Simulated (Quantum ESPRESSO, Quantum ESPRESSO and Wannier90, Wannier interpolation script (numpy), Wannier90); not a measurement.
# 2H YF2 monolayer: intrinsic Hall effects

Wanted: a Wannier model of 2H YF2 monolayer with spin–orbit coupling, checked against the run, and its Hall response.

Main program and level: Quantum ESPRESSO and Wannier90; PBE, plane waves, spinors with spin–orbit coupling; Wannier interpolation.

## (1) The starting structure

The cell holds 3 atoms: 1 Y and 2 F. Its edges and angles: a = 3.147 Å, b = 3.147 Å, c = 16.200 Å, α = 90.0°, β = 90.0°, γ = 120.0°. own sheet built from covalent radii, 13 A of vacuum; start for a relaxation. Vacuum lies along c.

 

## (2) Coarse relaxation

The built sheet is only a guess, so atoms and in-plane cell are relaxed first, cheaply: no spin–orbit coupling and a coarse mesh. The height of the cell is held.

Input file relax.in:

```
&control
  calculation = 'vc-relax', prefix = 'w', outdir = './tmp', pseudo_dir = './pseudo', forc_conv_thr = 2e-03, etot_conv_thr = 1e-5, nstep = 45
/
&system
  ibrav = 0, nat = 3, ntyp = 2
  ecutwfc = 76
  occupations = 'smearing', smearing = 'fd', degauss = 0.003675
  nspin = 2
  starting_magnetization(1) = 0.136
/
&electrons
  conv_thr = 1e-09, mixing_beta = 0.4, electron_maxstep = 100
/
&ions
/
&cell
  cell_dofree = '2Dxy', press_conv_thr = 2.0
/
CELL_PARAMETERS angstrom
 3.1467800000 0.0000000000 0.0000000000
 -1.5733900000 2.7251910000 0.0000000000
 0.0000000000 0.0000000000 16.2000000000
ATOMIC_SPECIES
 Y 1.0 Y.upf
 F 1.0 F.upf
ATOMIC_POSITIONS crystal
 Y 0.0000000000 0.0000000000 0.5000000000
 F 0.3333333300 0.6666666700 0.5987377100
 F 0.3333333300 0.6666666700 0.4012622900
K_POINTS automatic
 6 6 1 0 0 0
```

Command:

```
OMP_NUM_THREADS=1 mpirun -n 4 pw.x -nk 4 -in relax.in > relax.out
```

Output:

```text
[excerpt: banner, timings and solver notes left out]
Program PWSCF v.7.5 starts
     bravais-lattice index     =            0
     lattice parameter (alat)  =       5.9466  a.u.
     unit-cell volume          =     937.5079 (a.u.)^3
     number of atoms/cell      =            3
     number of atomic types    =            2
     number of electrons       =        25.00
     number of Kohn-Sham states=           17
[...]
Called by *egterg:
     Called by h_psi:
                                        0.00s GPU  (    1640 calls)
     General routines
     Parallel routines
=------------------------------------------------------------------------------=
   JOB DONE.
=------------------------------------------------------------------------------=
=------------------------------------------------------------------------------=
   JOB DONE.
=------------------------------------------------------------------------------=
[key lines of the parts left out:]
!    total energy              =    -180.59692796 Ry
total magnetization       =     1.00 Bohr mag/cell
the Fermi energy is     0.4844 ev
convergence has been achieved in  13 iterations
```

It took 2.6 min on 4 MPI ranks of Arm Neoverse V1, shared host.

Over 10 geometries the lattice constant goes from 3.147 to 3.365 Å and the thickness between the outer atoms from 3.20 to 2.62 Å; the total force ends at 0.0031 eV/Å.

## (3) Relaxation

A finer mesh and a tighter force limit carry the relaxation on; a new start also renews the basis for the changed cell.

Input file relax.in:

```
&control
  calculation = 'vc-relax', prefix = 'w', outdir = './tmp', pseudo_dir = './pseudo', forc_conv_thr = 4e-04, etot_conv_thr = 1e-5, nstep = 45
/
&system
  ibrav = 0, nat = 3, ntyp = 2
  ecutwfc = 76
  occupations = 'smearing', smearing = 'fd', degauss = 0.003675
  nspin = 2
  starting_magnetization(1) = 0.136
/
&electrons
  conv_thr = 1e-09, mixing_beta = 0.4, electron_maxstep = 100
/
&ions
/
&cell
  cell_dofree = '2Dxy', press_conv_thr = 0.5
/
CELL_PARAMETERS angstrom
 3.3647016772 0.0000000000 0.0000000000
 -1.6823508386 2.9139171286 0.0000000000
 0.0000000000 0.0000000000 16.2000000000
ATOMIC_SPECIES
 Y 1.0 Y.upf
 F 1.0 F.upf
ATOMIC_POSITIONS crystal
 Y -0.0000000000 -0.0000000000 0.5000000000
 F 0.3333333333 0.6666666667 0.5809452912
 F 0.3333333333 0.6666666667 0.4190547088
K_POINTS automatic
 8 8 1 0 0 0
```

Output:

```text
[excerpt: banner, timings and solver notes left out]
[banner, memory and clock lines left out]
     bravais-lattice index     =            0
     lattice parameter (alat)  =       6.3584  a.u.
     unit-cell volume          =    1071.8534 (a.u.)^3
     number of atoms/cell      =            3
     number of atomic types    =            2
     number of electrons       =        25.00
[...]
0.00000272   0.00000000  -0.00000000            0.40        0.00       -0.00
   0.00000000   0.00000272  -0.00000000            0.00        0.40       -0.00
   0.00000000   0.00000000  -0.00000767            0.00        0.00       -1.13
     XML data file, charge density, pseudopotentials, collected wavefunctions
                                        0.00s GPU  (    1584 calls)
                                        0.00s GPU  (    1584 calls)
[key lines of the parts left out:]
!    total energy              =    -180.59764042 Ry
total magnetization       =     1.00 Bohr mag/cell
the Fermi energy is     0.4400 ev
convergence has been achieved in  13 iterations
```

Run time: 2.7 min. Hardware: 4 MPI ranks.

Over 9 geometries the lattice constant goes from 3.365 to 3.400 Å and the thickness between the outer atoms from 2.62 to 2.60 Å; the total force ends at 0.0032 eV/Å.

## (4) Self-consistent run

Anomalous and spin Hall currents need spin–orbit coupling here, so the states are spinors from the start. The run fixes the density and the energy scale for the windows of the Wannier step. With the coupling on, the direction of the moments lowers the symmetry and decides which components may be finite.

Starting order: parallel moments, majority spin along (0.00, 0.00, 1.00).

Input file scf.in:

```
&control
  calculation = 'scf', prefix = 'w', outdir = './tmp', pseudo_dir = './pseudo'
/
&system
  ibrav = 0, nat = 3, ntyp = 2
  ecutwfc = 71
  occupations = 'smearing', smearing = 'fd', degauss = 0.003675
  nbnd = 39
  noncolin = .true., lspinorb = .true.
  starting_magnetization(1) = 0.136, angle1(1) = 0.0000, angle2(1) = 0.0000
/
&electrons
  conv_thr = 1e-09, mixing_beta = 0.4, mixing_mode = 'plain', electron_maxstep = 100
/
CELL_PARAMETERS angstrom
 3.39976390 0.00000000 0.00000000
 -1.69988195 2.94428191 0.00000000
 0.00000000 0.00000000 16.20000000
ATOMIC_SPECIES
 Y 1.0 Y.upf
 F 1.0 F.upf
ATOMIC_POSITIONS crystal
 Y 0.00000000 0.00000000 0.50000000
 F 0.33333333 0.66666667 0.58032909
 F 0.33333333 0.66666667 0.41967091
K_POINTS automatic
 7 7 1 0 0 0
```

Command:

```
OMP_NUM_THREADS=1 mpirun -n 4 pw.x -nk 4 -in scf.in > scf.out
```

Output:

```text
[excerpt: banner, timings and solver notes left out]
[banner, memory and clock lines left out]
     bravais-lattice index     =            0
     lattice parameter (alat)  =       6.4246  a.u.
     unit-cell volume          =    1094.3085 (a.u.)^3
     number of atoms/cell      =            3
     number of atomic types    =            2
     number of electrons       =        25.00
     number of Kohn-Sham states=           39
     kinetic-energy cutoff     =      71.0000  Ry
     charge density cutoff     =     284.0000  Ry
     scf convergence threshold =      1.0E-09
     mixing beta               =       0.4000
     number of iterations used =            8  plain     mixing
     Exchange-correlation= PBE
                           (   1   4   3   4   0   0   0)
     Noncollinear calculation with spin-orbit
     celldm(1)=   6.424623  celldm(2)=   0.000000  celldm(3)=   0.000000
     celldm(4)=   0.000000  celldm(5)=   0.000000  celldm(6)=   0.000000
     crystal axes: (cart. coord. in units of alat)
               a(1) = (   1.000000   0.000000   0.000000 )
               a(2) = (  -0.500000   0.866025   0.000000 )
               a(3) = (   0.000000   0.000000   4.765037 )
     reciprocal axes: (cart. coord. in units 2 pi/alat)
               b(1) = (  1.000000  0.577350 -0.000000 )
               b(2) = (  0.000000  1.154701  0.000000 )
               b(3) = (  0.000000 -0.000000  0.209862 )
     PseudoPot. # 1 for Y  read from file:
     ./pseudo/Y.upf
     Pseudo is Norm-conserving + core correction, Zval = 11.0
     Generated using ONCVPSP code by D. R. Hamann
     PseudoPot. # 2 for F  read from file:
     ./pseudo/F.upf
     Pseudo is Norm-conserving + core correction, Zval =  7.0
     Generated using ONCVPSP code by D. R. Hamann
     atomic species   valence    mass     pseudopotential
     Y                11.00     1.00000     Y ( 1.00)
     F                 7.00     1.00000     F ( 1.00)
     12 Sym. Ops. (no inversion) found
   Cartesian axes
     site n.     atom                  positions (alat units)
         1        Y      tau(   1) = (   0.0000000   0.0000000   2.3825184  )
         2        F      tau(   2) = (  -0.0000000   0.5773503   2.7652895  )
         3        F      tau(   3) = (  -0.0000000   0.5773503   1.9997473  )
     number of k points=    12  Fermi-Dirac smearing, width (Ry)=  0.0037
                       cart. coord. in units 2pi/alat
        k(    1) = (   0.0000000   0.0000000   0.0000000), wk =   0.0204082
[... cut ...]
    -0.2906   1.2488   2.8850   2.9701   3.2505   3.4219   4.5388   4.6034
     4.7876   5.2584   7.0912   7.1433   7.2344   7.4384   7.6635
          k = 0.2857 0.4949 0.0000 ( 11031 PWs)   bands (ev):
   -43.5065 -43.2268 -26.1711 -26.0987 -25.1482 -25.1016 -24.5928 -23.8687
   -23.0260 -22.9128 -22.4728 -22.3525  -7.5455  -7.4777  -7.2821  -7.1750
    -7.1560  -7.1260  -6.7789  -6.6645  -6.5830  -6.4826  -6.0434  -5.9880
    -0.1957   1.4501   2.7322   3.1679   3.3166   3.6278   4.1212   4.3654
     4.4275   4.9908   7.1525   7.2084   7.2882   7.4348   8.2078
          k =-0.1429 0.2474 0.0000 ( 11077 PWs)   bands (ev):
   -43.5689 -43.2853 -25.8918 -25.7288 -25.5899 -25.5323 -23.8714 -23.8345
   -22.9314 -22.6181 -22.5045 -22.3005  -7.5047  -7.3805  -7.3031  -7.1383
    -6.9983  -6.8925  -6.7506  -6.7488  -6.7227  -6.6729  -5.9600  -5.9074
    -0.2694   1.3247   2.4356   2.5969   2.6954   2.9030   2.9340   3.5553
     3.6780   4.3489   4.4398   4.5356   4.5956   4.6919   4.7365
          k =-0.1429 0.4124 0.0000 ( 11037 PWs)   bands (ev):
   -43.5288 -43.2478 -26.1872 -25.8972 -25.3735 -25.2799 -24.0936 -23.8208
   -23.0948 -22.8543 -22.6339 -22.1756  -7.5162  -7.3766  -7.2825  -7.1978
    -7.1648  -7.0943  -6.7252  -6.6948  -6.6514  -6.5927  -5.9911  -5.9385
    -0.2938   1.2514   2.7295   2.8428   3.0995   3.2592   3.9553   4.4354
     4.5068   4.7278   5.4043   5.7444   5.8204   5.8285   6.1946
          k =-0.1429 0.5774 0.0000 ( 11034 PWs)   bands (ev):
   -43.5109 -43.2309 -26.3098 -25.9953 -25.2033 -25.1292 -24.2299 -23.8751
   -23.1745 -22.9659 -22.6704 -22.1259  -7.5521  -7.4327  -7.4003  -7.2892
    -7.0887  -7.0011  -6.7007  -6.6678  -6.6365  -6.5795  -6.0243  -5.9716
    -0.2781   1.2489   2.8762   2.9697   3.2618   3.4242   4.5293   4.6876
     4.7897   5.1841   7.0948   7.1353   7.2005   7.4591   7.6678
          k =-0.2857 0.4949 0.0000 ( 11031 PWs)   bands (ev):
   -43.5065 -43.2268 -26.3388 -25.9586 -25.1577 -25.0879 -24.3707 -23.7993
   -23.3455 -23.0422 -22.6286 -22.0205  -7.5758  -7.4464  -7.2513  -7.2090
    -7.1871  -7.0912  -6.7507  -6.6909  -6.5404  -6.5227  -6.0430  -5.9885
    -0.1772   1.4531   2.7354   3.1653   3.3032   3.6484   4.1086   4.4118
     4.4708   4.9051   7.1552   7.2042   7.2813   7.4380   8.1956
     the Fermi energy is     0.4372 ev
!    total energy              =    -180.59032294 Ry
     estimated scf accuracy    <          6.1E-11 Ry
     smearing contrib. (-TS)   =      -0.00000008 Ry
     internal energy E=F+TS    =    -180.59032286 Ry
     The total energy is F=E-TS. E is the sum of the following terms:
     one-electron contribution =    -725.20632141 Ry
     hartree contribution      =     367.05616958 Ry
     xc contribution           =     -38.22990981 Ry
     ewald contribution        =     215.78973878 Ry
     total magnetization       =    -0.00    -0.00     1.00 Bohr mag/cell
     absolute magnetization    =     1.00 Bohr mag/cell
     convergence has been achieved in  11 iterations
     XML data file, charge density, pseudopotentials, collected wavefunctions
                                        0.00s GPU  (     158 calls)
                                        0.00s GPU  (     158 calls)
```

It took 60 s on 4 MPI ranks; 4 min of CPU time.

Read from the output:

```yaml
fermi_energy: 0.4372 eV
magnetization: 0, 0, 1 μB
absolute_magnetization: 1 μB
```

Spin moment in the sphere by atom:

```
atom  x (μB)  y (μB)  z (μB)   size
  Y1   0.000   0.000   0.262  0.262
  F2   0.000   0.000   0.037  0.037
  F3   0.000   0.000   0.037  0.037
```

The run ends ferromagnetic, in the typed pattern.

## (5) Reference path

A path that lies mostly off the mesh serves as the test of the interpolation.

Input file bands.in:

```
&control
  calculation = 'bands', prefix = 'w', outdir = './tmp', pseudo_dir = './pseudo', verbosity = 'low'
/
&system
  ibrav = 0, nat = 3, ntyp = 2
  ecutwfc = 71
  occupations = 'smearing', smearing = 'fd', degauss = 0.003675
  nbnd = 39
  noncolin = .true., lspinorb = .true.
  starting_magnetization(1) = 0.136, angle1(1) = 0.0000, angle2(1) = 0.0000
/
&electrons
  conv_thr = 1e-09, mixing_beta = 0.4, mixing_mode = 'plain', electron_maxstep = 100, diago_full_acc = .true.
/
CELL_PARAMETERS angstrom
 3.39976390 0.00000000 0.00000000
 -1.69988195 2.94428191 0.00000000
 0.00000000 0.00000000 16.20000000
ATOMIC_SPECIES
 Y 1.0 Y.upf
 F 1.0 F.upf
ATOMIC_POSITIONS crystal
 Y 0.00000000 0.00000000 0.50000000
 F 0.33333333 0.66666667 0.58032909
 F 0.33333333 0.66666667 0.41967091
K_POINTS crystal_b
4
 0.00000000 0.00000000 0.00000000 10
 0.50000000 -0.00000000 0.00000000 10
 0.33333333 0.33333333 0.00000000 10
 0.00000000 0.00000000 0.00000000 10
```

Command:

```
OMP_NUM_THREADS=1 mpirun -n 4 pw.x -nk 4 -in bands.in > bands.out
```

Output:

```text
[excerpt: banner, timings and solver notes left out]
[banner, memory and clock lines left out]
     bravais-lattice index     =            0
     lattice parameter (alat)  =       6.4246  a.u.
     unit-cell volume          =    1094.3085 (a.u.)^3
     number of atoms/cell      =            3
     number of atomic types    =            2
     number of electrons       =        25.00
     number of Kohn-Sham states=           39
     kinetic-energy cutoff     =      71.0000  Ry
     charge density cutoff     =     284.0000  Ry
     Exchange-correlation= PBE
[...]
3.2366   3.3086   3.6525   3.7316   4.0187   4.1160   4.2253
          k = 0.0000 0.0000 0.0000 ( 11069 PWs)   bands (ev):
   -43.6201 -43.3335 -25.9609 -25.8666 -25.3235 -25.2624 -23.9976 -23.7309
   -22.8136 -22.4275 -22.3506 -22.2726  -7.8236  -7.6390  -6.9776  -6.9343
    -6.8598  -6.8141  -6.6962  -6.6570  -6.6357  -6.5964  -6.0130  -5.9619
    -0.5713   0.9590   1.7143   2.0246   2.3940   2.4651   2.9260   3.0255
     3.1921   3.2717   3.5921   3.6679   4.0555   4.1124   4.2682
     XML data file, pseudopotentials, collected wavefunctions
                                        0.00s GPU  (     291 calls)
                                        0.00s GPU  (     291 calls)
```

It took 1.9 min on 4 MPI ranks; 7.4 min of CPU time.

## (6) States on the Wannier mesh

This interface needs every point of a uniform mesh, without symmetry, and many empty states for the outer window.

Input file nscf.in:

```
&control
  calculation = 'nscf', prefix = 'w', outdir = './tmp', pseudo_dir = './pseudo', verbosity = 'low'
/
&system
  ibrav = 0, nat = 3, ntyp = 2
  ecutwfc = 71
  occupations = 'smearing', smearing = 'fd', degauss = 0.003675
  nbnd = 102
  noncolin = .true., lspinorb = .true.
  starting_magnetization(1) = 0.136, angle1(1) = 0.0000, angle2(1) = 0.0000
  nosym = .true., noinv = .true.
/
&electrons
  conv_thr = 1e-09, mixing_beta = 0.4, mixing_mode = 'plain', electron_maxstep = 100, diago_full_acc = .true.
/
CELL_PARAMETERS angstrom
 3.39976390 0.00000000 0.00000000
 -1.69988195 2.94428191 0.00000000
 0.00000000 0.00000000 16.20000000
ATOMIC_SPECIES
 Y 1.0 Y.upf
 F 1.0 F.upf
ATOMIC_POSITIONS crystal
 Y 0.00000000 0.00000000 0.50000000
 F 0.33333333 0.66666667 0.58032909
 F 0.33333333 0.66666667 0.41967091
K_POINTS crystal
25
 0.0000000000 0.0000000000 0.0000000000 0.04000000
 0.0000000000 0.2000000000 0.0000000000 0.04000000
 0.0000000000 0.4000000000 0.0000000000 0.04000000
 ... (the rest of the uniform mesh)
```

Command:

```
OMP_NUM_THREADS=1 mpirun -n 4 pw.x -nk 4 -in nscf.in > nscf.out
```

Output:

```text
[excerpt: banner, timings and solver notes left out]
[banner, memory and clock lines left out]
     bravais-lattice index     =            0
     lattice parameter (alat)  =       6.4246  a.u.
     unit-cell volume          =    1094.3085 (a.u.)^3
     number of atoms/cell      =            3
     number of atomic types    =            2
     number of electrons       =        25.00
     number of Kohn-Sham states=          102
     kinetic-energy cutoff     =      71.0000  Ry
     charge density cutoff     =     284.0000  Ry
[...]
13.7164  13.7705  14.1224  14.2880  14.6561  14.7432  14.8121  15.1764
    15.6942  15.8595  15.8925  16.0766  16.6189  16.9643  17.2290  17.3451
    17.9294  18.1575  18.3083  18.3833  18.9188  19.2596  19.5660  19.6926
    19.7332  19.9637  20.1104  20.2667  20.3901  21.1619  21.5348  21.6818
    21.6929  21.8027  22.0037  22.1469  22.4345  22.5525
     the Fermi energy is     0.4196 ev
     (compare with:     0.4372 eV, computed in scf)
     XML data file, pseudopotentials, collected wavefunctions
                                        0.00s GPU  (     412 calls)
                                        0.00s GPU  (     412 calls)
```

Wall time 6.5 min (4 MPI ranks); 26 min of CPU time.

## (7) Overlaps, projections and spin matrices

Overlaps between neighbouring points give spreads and the position operator; the spin matrices serve the spin current.

Input file pw2wan.in:

```
&inputpp
  outdir = './tmp', prefix = 'w', seedname = 'w'
  write_mmn = .true., write_amn = .true., write_spn = .true., spn_formatted = .true.
/
```

Command:

```
OMP_NUM_THREADS=1 mpirun -n 4 pw2wannier90.x -in pw2wan.in > pw2wannier90.out
```

Output:

```text
[excerpt: banner, timings and solver notes left out]
[banner, memory and clock lines left out]
     Reading nscf_save data
     ./tmp/w.save/
     IMPORTANT: XC functional enforced from input :
     Exchange-correlation= PBE
                           (   1   4   3   4   0   0   0)
     Any further DFT definition will be discarded
     Please, verify this is what you really want
     Reading collected, re-writing distributed wavefunctions
      Spin CASE ( non-collinear )
  Wannier mode is: standalone
  -----------------
  *** Reading nnkp
  -----------------
[...]
0.000000    0.000000    2.382518  2  1  1    1.000000
[... cut ...]
  *** Compute  A projections
  Number of local k points =       25
  AMN calculated
  ---------------
  *** Compute  M
  ---------------
  Number of local k points =       25
  MMN calculated
  ------------------
  *** Compute  Spin
  ------------------
  Number of local k points =       25
  SPIN calculated
  *** Orbital terms are not computed
  *** SHC terms are not computed
  ----------------
  *** Write bands
  ----------------
  *** Plot info is not printed
  *** Parity info is not printed
  ------------
  *** Stop pp
  ------------
     Internal routines:
     Internal routines:
```

Wall time 51 s (4 MPI ranks).

[end of part 1 of 3]

[Logs and program files are shortened in this print: banners, set-up blocks, solver, clock and traceback lines can be left out without a mark of their own.]

[Logs are printed without paths, hosts, clocks, repeated set-up lines and the standing remarks that a program may print on its own settings, such as how far it seeks lower states.]

[Hosts, paths, dates, database ids (printed as entryN), source tags and the programs' standing remarks are cut or masked in the printed files.]

[Where a cell is said to come from a database of computed structures, the database is the Materials Project.]

[Lattice constants of own cells that a recipe calls measured were typed without a cited source.]
